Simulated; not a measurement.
System: 1T-TiSe2 bilayer, AA.

The cell holds 6 atoms: 4 Se and 2 Ti. Cell: a = 3.428 Å, b = 3.428 Å, c = 26.949 Å, α = 90.0°, β = 90.0°, γ = 120.0°. Regions: layer 1: 1T-TiSe2, 3 atoms (2 Se and 1 Ti); layer 2: 1T-TiSe2, 3 atoms (2 Se and 1 Ti). Vacuum lies along c.

```xyz
6
Lattice="3.4283 0.0000 0.0000 -1.7142 2.9690 0.0000 0.0000 0.0000 26.9488" Properties=species:S:1:pos:R:3
Se    1.7142    0.9897    9.0000
Ti    0.0000    0.0000   10.5507
Se    0.0000    1.9793   12.0898
Se    1.7142    0.9897   14.8590
Ti    0.0000    0.0000   16.3981
Se    0.0000    1.9793   17.9488
```

Method: plane-wave DFT, LDA, built-in PAW. Settings: cutoff 420 eV, 18×18×1 k-mesh, smearing width 0.02585 eV, 2 layers, stack 1T-TiSe2 bilayer (AA), PAW set soft 2. The main runs have no spin polarisation; a magnetic state could lie lower and would change these results. The field series itself is without spin-orbit coupling.

**Question.** What does the calculation give for the electronic bands?

An even count of 88 valence electrons could fill 44 bands, but bands overlap in energy here, so the system is a metal. Of the bands kept, 6 cross the Fermi level on this path.

Electronic bands along the path, in eV, zero at the Fermi level:

```tsv
point	band 41	band 42	band 43	band 44	band 45	band 46	band 47	band 48
Γ	0.54	0.54	0.55	0.55	0.62	0.62	0.68	0.78
halfway	-1.44	-0.88	-0.78	-0.72	0.22	0.36	1.51	1.59
M	-2.27	-1.52	-1.08	-0.82	-0.20	-0.01	1.59	1.59
halfway	-2.41	-2.18	-2.12	-1.79	0.64	0.88	1.62	1.65
K	-2.51	-2.51	-2.21	-2.21	1.34	1.34	1.44	1.44
halfway	-1.85	-1.83	-1.24	-0.91	0.66	0.78	1.27	1.47
Γ	0.54	0.54	0.55	0.55	0.62	0.62	0.68	0.78
```

Measured cost of this study's runs, whether or not they are used above (TiSe2, 6 atoms, cutoff 420 eV), all on 4 threads of Arm Neoverse V1, shared host:

| run | level | k-mesh | runs | wall time |
| --- | --- | --- | --- | --- |
| cell relaxation | LDA | 12×12×1 | 1 | 65 s |
| SCF, bands and DOS | LDA | 18×18×1 | 2 | 40 to 42 s each |
| SCF and bands | LDA | 18×18×1 | 3 | 29 to 31 s each |
| relaxation of atoms | LDA | 12×12×1 | 2 | 32 to 33 s each |
| SCF and bands | PBE, spin-orbit | 12×12×1 | 2 | 2.3 to 3 min each |
| SCF and bands (altered settings) | LDA | 18×18×1 | 1 | 28 s |
| SCF and bands (altered settings) | RPBE | 18×18×1 | 1 | 30 s |

[Logs are printed without paths, hosts, clocks, repeated set-up lines and the standing remarks that a program may print on its own settings, such as how far it seeks lower states.]

[Hosts, paths, dates, database ids (printed as entryN), source tags and the programs' standing remarks are cut or masked in the printed files.]

[Maps of the electrostatic potential energy from the program leave out the sawtooth potential of an applied field or a dipole correction, so their vacuum need not be flat; planar profiles and work functions include it.]
